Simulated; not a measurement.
Entries from a set of simulations; values are calculated unless marked as measured.

### Vibrations at Mg_Al-H in AlN (P6_3mc)

The cell holds 97 atoms: 47 Al, 48 N, 1 Mg and 1 H. Cell: a = 10.762 Å, b = 10.762 Å, c = 9.957 Å, α = 90.0°, β = 90.0°, γ = 120.0°. It derives from AlN (space group P6_3mc). Nearest the centre at fractional (0.500, 0.667, 0.440): N82 at 0.26 Å, H97 at 1.29 Å, Mg77 at 1.87 Å, Al76 at 2.00 Å, Al30 at 2.01 Å, Al73 at 2.05 Å, N79 at 3.08 Å, N33 at 3.08 Å.

```yaml
method: plane-wave PAW DFT, r2SCAN; finite-displacement force constants among the atoms nearest to a defect, the others at rest
program: unnamed code
settings: cutoff 500 eV, 1×1×1 k-mesh, smearing width 0.01 eV, sites displaced 5, cell from the host's, relaxed in a run of its own
cost: 1 run, 2.2 min in all on 4 threads of Intel Xeon Platinum 8488C (Sapphire Rapids), shared host (the runs of this entry)
notes: One k-point samples the zone, so gaps and level spacings can miss the band edges. The program’s warnings: structure snapped to symmetry and xc grid below advised for finite displacements. Limits: harmonic modes at zero temperature, the far atoms held, one cell of 97 atoms sampled at the zone centre, and r2SCAN’s own bond lengths, which move frequencies by a few per cent. The run warns that the grid of the exchange–correlation energy is coarse for finite displacements.
atoms_displaced: 5
highest_modes: 3285, 995, 984, 629 cm⁻¹
highest_mode_lies_on: H97, share 0.94
```

The highest mode among the displaced atoms lies at 3285 cm⁻¹, with a share of 0.94 on H97. More than 3 % above the host's highest zone-centre mode (900 cm⁻¹, from a linear-response run of the host's unit cell, which may be at another functional or a lower cutoff, so it is good to some per cent) lie 3285 cm⁻¹ (H97), 995 cm⁻¹ (H97), 984 cm⁻¹ (H97). A mode above the host's spectrum can't spread into the crystal, and holding atoms can only lower the highest mode, so that one is local unless the host has higher modes off the zone centre.

[Logs are printed without paths, hosts, clocks, repeated set-up lines and the standing remarks that a program may print on its own settings, such as how far it seeks lower states.]

[Hosts, paths, dates, database ids (printed as entryN), source tags and the programs' standing remarks are cut or masked in the printed files.]
